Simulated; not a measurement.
### Structural relaxation of random alloy of the zinc-blende GaP-GaAs line, x = 0.75 (64 atoms)

The cell holds 64 atoms: 32 Ga, 24 As and 8 P. Its edges and angles: a = 11.376 Å, b = 11.375 Å, c = 11.375 Å, α = 90.0°, β = 90.0°, γ = 90.0°. It derives from GaP (zinc-blende GaP-GaAs) and GaAs, repeated 2×2×2. zinc-blende GaP-GaAs: 64 atoms, 24 of 32 P sites given to As at random, cell and internal coordinates interpolated linearly between the end members (Vegard's rule), displaced by a Gaussian of 0.02 Å. Lattice constants are starting values near those of PBE; then relaxed.

```yaml
method: Kohn-Sham DFT, PBE, PAW (set soft_2), plane waves (and 3 further levels or steps)
program: unnamed code
settings_of_one_run: cutoff 420 eV, 1×1×1 k-mesh, Fermi-Dirac occupations, smearing width 0.025 eV, threads 4, repeats 1×1×1, PAW set soft 2
cost: 7 runs, 32 min in all on 4 threads of Intel Xeon at 2.50GHz (Skylake/Cascade Lake), shared host (the runs of this entry)
notes: One k-point samples the zone, so gaps and level spacings can miss the band edges. Between filled and empty levels lie 0.441 eV (at Γ alone); a semilocal functional tends to put such gaps too low. The host structure and its lattice constant were typed by rule, without a check against the phase diagram. Only the Γ point is sampled in the main run, in a cell whose shortest periodic width is 11 Å.
energy_change_in_the_relaxation: -12.9 meV/atom
r_m_s_displacement: 0.058 Å
largest_displacement: 0.143 Å
free_energy_per_atom: -3807.2949 eV/atom
density: 4.825 g/cm³
pressure: -0.00234 GPa
r_m_s_force_component: 0.00067 eV/Å
spacing_of_highest_filled_and_lowest_empty_level: 0.4408 eV
wall_time_of_the_7_dft_runs: 32 min
```

Relaxation lowers the energy by 12.9 meV/atom and moves atoms by 0.058 Å r.m.s.; the r.m.s. force component goes from 0.30 to 6.7e-4 eV/Å. Displacements are taken in the final cell, so they leave out its strain. By the final cutoffs no bond was broken or made. The cell shrank by 0.1 % in volume.

[Logs are printed without paths, hosts, clocks, repeated set-up lines and the standing remarks that a program may print on its own settings, such as how far it seeks lower states.]

[Hosts, paths, dates, database ids (printed as entryN), source tags and the programs' standing remarks are cut or masked in the printed files.]
